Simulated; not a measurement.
# A thicker film of NaH (001) from two thinner ones

In a field along its normal an insulating film takes a dipole p. Written as a length, p/(ε₀AE), it should grow by 1 − 1/ε for each ångström added.

**Method.** Plane waves with PAW datasets (the program's set soft_2), PBE; rocksalt films relaxed at a bulk in-plane lattice constant near the measured one, then held in weak fields of both signs with a dipole correction (A is the cell's area, E the outer field).

```tsv
run	distance between the outer atoms (Å)	p/(ε₀AE) (Å)
3 units	4.823	5.563
5 units	9.625	8.823
8 units	16.831	?
```

Q: Estimate the withheld value from the rows shown.

Two rows fix a line: slope = (8.823 − 5.563) / (9.625 − 4.823) = 0.6789, intercept 2.2886. That slope means ε = 1/(1 − 0.6789) = 3.11. At 16.831 it gives 0.6789 × 16.831 + 2.2886 = 13.715 Å, beyond the rows fitted. Rounding of the rows alone allows about ±0.003 Å there; two rows can't show whether the line holds.

The run itself gives 13.704 Å: a miss of −0.011 Å, or 0.1 % of the value. The length is met to within 1 %, though ε is more sensitive than the length: the two thickest films give ε = 3.10.

**Limits.** This is the electronic response alone. A unit is one step of the cut along the normal (a plane, a pair of planes or a cell), and the layers relax along it, away from their bulk spacing where the functional's lattice constant differs from the one held.

Measured cost of this study's runs, whether or not they are used above (NaH), all on 8 threads of Arm Neoverse N1, shared host:

| run | level | atoms | k-mesh | cutoff | runs | wall time |
| --- | --- | --- | --- | --- | --- | --- |
| relaxation of atoms | PBE | 6 | 8×8×1 | 420 eV | 3 | 5.3 to 6.3 s each |
| SCF | PBE | 6 | 8×8×1 | 420 eV | 3 | 2.2 to 2.4 s each |
| relaxation of atoms | PBE | 10 | 8×8×1 | 420 eV | 3 | 9.7 to 11 s each |
| SCF | PBE | 10 | 8×8×1 | 420 eV | 3 | 3.8 to 4.3 s each |
| relaxation of atoms | PBE | 16 | 8×8×1 | 420 eV | 3 | 21 to 28 s each |
| SCF and DOS | PBE | 16 | 8×8×1 | 420 eV | 1 | 8.4 s |
| SCF | PBE | 16 | 8×8×1 | 420 eV | 2 | 9.4 to 9.5 s each |
| SCF and bands | PBE | 2 | 10×10×10 | 420 eV | 1 | 0.72 s |
| align-bands (post-processing) | PBE | 16 | – | – | 2 | 0.1 to 0.13 s each |
| SCF | HSE06 | 2 | 8×8×8 | 420 eV | 1 | 3.9 s |

[Logs are printed without paths, hosts, clocks, repeated set-up lines and the standing remarks that a program may print on its own settings, such as how far it seeks lower states.]
